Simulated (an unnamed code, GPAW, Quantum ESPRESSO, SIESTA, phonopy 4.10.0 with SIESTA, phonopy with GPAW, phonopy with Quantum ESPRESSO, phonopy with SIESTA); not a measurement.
# Ca3Hf (Fm-3m): frozen phonons in the unit cell, part 3 of 3

Wanted: relaxed cell and Γ modes of Ca3Hf (Fm-3m), from more than one program.

Quantum ESPRESSO 7.5; DFT PBE, scalar-relativistic, plane waves, JTH PAW pseudopotentials (first level; the others are named where they enter).

So far, highest optical zone-centre mode (no LO-TO term) (cm⁻¹): step 5 (from forces to phonons, Quantum ESPRESSO PBE (own cell)) 186; step 8 (from forces to phonons, GPAW PBE (own cell)) 185.

The structure was built from a prototype and need not be the compound's stable phase.

## 12. Force constants by phonopy, SIESTA PBE DZP (own cell)

Level of this step: DFT PBE, numerical atomic orbitals (DZP), PseudoDojo norm-conserving pseudopotentials converted to PSML (phonopy 4.10.0 with SIESTA).

The input, phonons.py:

```python
import numpy as np
import phonopy

ph = phonopy.load('phonopy_disp.yaml', produce_fc=False, is_nac=False)
f = np.load('forces.npy')
ph.forces = f - f.mean(axis=1, keepdims=True)
ph.produce_force_constants()
ph.symmetrize_force_constants()
ph.run_qpoints([[0, 0, 0]])
print('THz', np.round(ph.qpoints.frequencies[0], 3))
ph.set_irreps([0, 0, 0], degeneracy_tolerance=0.05)
ph.show_irreps()
```

The run is started by

```console
python phonons.py
```

Output:

```text
THz [-0.    -0.     0.     2.681  2.681  2.681  4.623  4.623  4.623  5.432
  5.432  5.432]

-------------------------------
  Irreducible representations
-------------------------------
q-point: [0. 0. 0.]
Point group: m-3m
Point group at q-point: m-3m

Original rotation matrices:

     1         2         3         4         5         6
 --------  --------  --------  --------  --------  --------
  1  0  0  -1  0  0   1  1  1  -1 -1 -1   0  1  0   0 -1  0
  0  1  0   0 -1  0   0  0 -1   0  0  1   1  0  0  -1  0  0
  0  0  1   0  0 -1  -1  0  0   1  0  0  -1 -1 -1   1  1  1

     7         8         9        10        11        12
 --------  --------  --------  --------  --------  --------
[...]
13        14        15        16        17        18
 --------  --------  --------  --------  --------  --------
[...]
37        38        39        40        41        42
[...]
43        44        45        46        47        48
[...]
Transformation matrix:

-0.500  0.000 -0.500
 0.000  0.500  0.500
 0.500  0.500  0.000
[...]
C4^2       sgh       C2        sgd       C3        S6
[...]
C2        sgd       C3        S6        C4        S4
[...]
C3        S6        C2        sgd       C3        S6
[...]
C4        S4        C3        S6        C4        S4
[...]
C3        S6        C2        sgd       C3        S6
 --------  --------  --------  --------  --------  --------
[...]
C2        sgd       C3        S6        C4        S4
 --------  --------  --------  --------  --------  --------
[...]
0  0 -1   0  0  1   0  0 -1   0  0  1   0  0 -1   0  0  1
  0 -1  0   0  1  0  -1  0  0   1  0  0   0  1  0   0 -1  0

Character table:

  1 (  -0.000): T1u
    ( 3,   0.0) ( 3, 180.0) ( 1,   0.0) ( 1, 180.0) ( 1, 180.0) ( 1,   0.0)
    ( 1,   0.0) ( 1, 180.0) ( 1, 180.0) ( 1,   0.0) ( 1, 180.0) ( 1,   0.0)
    ( 1, 180.0) ( 1,   0.0) ( 1, 180.0) ( 1,   0.0) ( 0,   0.0) ( 0,   0.0)
[...]
4 (   2.681): T1u
[...]
7 (   4.623): T2g
[...]
10 (   5.432): T1u
[...]
( 0,   0.0) ( 0,   0.0) ( 1, 180.0) ( 1,   0.0) ( 0,   0.0) ( 0,   0.0)
    ( 1, 180.0) ( 1,   0.0) ( 0,   0.0) ( 0,   0.0) ( 1,   0.0) ( 1, 180.0)
```

Worked out from the results:

* highest optical zone-centre mode (no LO-TO term): 181.2 cm⁻¹
* lowest optical zone-centre mode: 89.44 cm⁻¹

No LO-TO term; unit eigenvectors of the mass-weighted matrix. Modes at Γ, with each element's share of the kinetic energy:

```csv
mode,frequency (cm⁻¹),symmetry,Hf %,Ca %
1,0.0,T1u,60,40
2,0.0,T1u,60,40
3,0.0,T1u,60,40
4,89.4,T1u,38,62
5,89.4,T1u,38,62
6,89.4,T1u,38,62
7,154.2,T2g,0,100
8,154.2,T2g,0,100
9,154.2,T2g,0,100
10,181.2,T1u,2,98
11,181.2,T1u,2,98
12,181.2,T1u,2,98
```

The highest optical mode goes from 186 cm⁻¹ in the first level to 181 cm⁻¹, in a cell 19.6 % larger, which alone would push it that way.

## 13. The two compared: Quantum ESPRESSO PBE JTH PAW 40 (own cell) and SIESTA PBE DZP (own cell)

Worked out from the results:

```yaml
root_mean_square_difference: 2.56 cm⁻¹
largest_difference: 4.44 cm⁻¹
```

Optical modes, paired by symmetry label. Frequencies side by side, by row:

| q (reciprocal lattice) | mode | Quantum ESPRESSO PBE JTH PAW 40 (own cell) (cm⁻¹) | SIESTA PBE DZP (own cell) (cm⁻¹) |
| --- | --- | --- | --- |
| 0 0 0 | 4 | 89.31 | 89.44 |
| 0 0 0 | 5 | 89.31 | 89.44 |
| 0 0 0 | 6 | 89.31 | 89.44 |
| 0 0 0 | 7 | 154.2 | 154.2 |
| 0 0 0 | 8 | 154.2 | 154.2 |
| 0 0 0 | 9 | 154.2 | 154.2 |
| 0 0 0 | 10 | 185.6 | 181.2 |
| 0 0 0 | 11 | 185.6 | 181.2 |
| 0 0 0 | 12 | 185.6 | 181.2 |

The largest difference on the solved modes is 4.4 cm⁻¹, 2.4 % of the first level's highest frequency, on a mode that goes from 186 to 181 cm⁻¹.

## 14. All levels side by side

Results are set side by side.

Optical modes at the zone centre, no LO-TO term. Levels:

```
                                     level  volume (Å³/atom)  highest (cm⁻¹)  median (cm⁻¹)  lowest optical (cm⁻¹)  imaginary modes
Quantum ESPRESSO PBE JTH PAW 40 (own cell)             33.51           185.6          154.2                   89.3                0
                   GPAW PBE 500 (own cell)             33.76           185.1          153.8                   89.1                0
                 SIESTA PBE DZP (own cell)             40.09           181.2          154.2                   89.4                0
```

The highest mode spans 181.2 to 185.6 cm⁻¹ over the rows.

## 15. Outcome

```json
{
  "space group after relaxation": "Fm-3m",
  "highest and lowest optical mode, Quantum ESPRESSO PBE JTH PAW 40 (own cell)": "186 and 89 cm⁻¹",
  "highest and lowest optical mode, GPAW PBE 500 (own cell)": "185 and 89 cm⁻¹",
  "highest and lowest optical mode, SIESTA PBE DZP (own cell)": "181 and 89 cm⁻¹",
  "highest optical zone-centre mode (no LO-TO term) (first level)": "185.6 cm⁻¹"
}
```

**Reading.** With Quantum ESPRESSO PBE the optical modes of Ca3Hf at the zone centre run from 89 to 186 cm⁻¹, so it is stable at Γ. Each in its own relaxed cell, GPAW PBE 500 misses Quantum ESPRESSO PBE JTH PAW 40 by 0.23 %, and SIESTA PBE DZP, the farthest, misses it by 1.4 % of its highest frequency (root mean square). GPAW PBE 500 (own cell) and SIESTA PBE DZP (own cell) stand 1.2 % apart by the same measure. The cell of SIESTA PBE DZP differs by 19.6 % in volume, so its closeness in frequency holds a cancellation. Where modes are paired by rank, a crossing of modes can hide larger changes than these shares show. No row of the table has an imaginary mode at the zone centre; other wavevectors were not solved. These are harmonic frequencies at zero temperature: anharmonic shifts and linewidths and thermal expansion are left out. Spin-orbit coupling is left out, which can matter for the heavy elements here. In a metal the frequencies hang on the k mesh and the smearing, most of all near Kohn anomalies. The structure is a hypothetical one, built on a prototype. The electrons are smeared by 0.1 eV in the forces, which acts like an electron temperature; in a metal or semimetal, modes can move by several per cent with it and with the k mesh.

Wall times in the study that this comes from, which may hold more runs than are used here (PBE, Ca3Hf, 4 atoms), on shared hosts:

| program | run | k-mesh | cutoff | basis | supercell | hardware | wall time |
| --- | --- | --- | --- | --- | --- | --- | --- |
| unnamed code | SCF | 4×4×4 | 420 eV | – | – | 4 threads of Arm Neoverse V2 | 0.82 s |

[Host names and launcher messages were left out of these logs when they were recorded.]

[Logs are printed without paths, hosts, clocks, repeated set-up lines and the standing remarks that a program may print on its own settings, such as how far it seeks lower states.]

[Hosts, paths, dates, database ids (printed as entryN), source tags and the programs' standing remarks are cut or masked in the printed files.]
